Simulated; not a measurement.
Ir wire along [110], 2 atoms a period, Pt in place of one Ir: transmission against energy.

Level of theory: DFT PBE, plane waves, PAW; transmission of a junction in a wire. Run with cutoff 350 eV, 1×1×4 k-mesh, Fermi-Dirac occupations, smearing width 0.05 eV, collinear spin, defect Pt in place of one Ir, PAW set soft 2, starting moments on Ir, summing to 5.89 μB. The run is spin-polarised, with a total moment of 8.63 μB a cell (absolute 9.95). The program's warnings: cutoff below recommended, stability check not made and xc potential rough in thin density. The program calls the step of the lead's Hamiltonian too large. The largest term of its error estimate for the conductance is 14 %. Spin-orbit coupling is left out.

Transmission against energy, zero at the Fermi level:

| energy (eV) | spin up | spin down |
| --- | --- | --- |
| -1.26 | 3.29 | 2.69 |
| -1.16 | 2.97 | 2.04 |
| -1.01 | 2.03 | 2.36 |
| -0.91 | 2.21 | 2.52 |
| -0.77 | 2.06 | 2.78 |
| -0.67 | 2.24 | 2.82 |
| -0.53 | 2.59 | 2.44 |
| -0.42 | 2.51 | 1.99 |
| -0.39 | 2.71 | 2.05 |
| -0.32 | 2.67 | 1.42 |
| -0.24 | 2.75 | 0.969 |
| -0.17 | 2.55 | 2.18 |
| -0.07 | 2.64 | 2.31 |
| 0.00 | 2.45 | 2.08 |
| 0.07 | 2.27 | 2.56 |
| 0.17 | 2.04 | 2.48 |
| 0.32 | 2.37 | 2.84 |
| 0.35 | 2.48 | 2.86 |
| 0.42 | 2.76 | 2.47 |
| 0.46 | 2.82 | 2.92 |
| 0.53 | 2.76 | 3.03 |
| 0.67 | 1.69 | 2.93 |
| 0.77 | 2.15 | 2.28 |
| 0.91 | 2.30 | 1.17 |
| 1.01 | 2.27 | 2.28 |
| 1.16 | 2.19 | 2.12 |
| 1.26 | 2.07 | 2.06 |

Question: What are the main numbers here, and why do they look so?

The transmission at the Fermi level comes to 2.45 (spin up) and 2.08 (spin down). Each channel passes at most one electron wave, so a value between whole numbers means that at least one channel is partly reflected.

The run (SCF, transmission and DOS, PBE, spin-polarised, Ir17Pt, 18 atoms, k-mesh 1×1×4, cutoff 350 eV) took 7.8 min on 4 threads of Arm Neoverse V1, shared host.

[Hosts, paths, dates, database ids (printed as entryN), source tags and the programs' standing remarks are cut or masked in the printed files.]
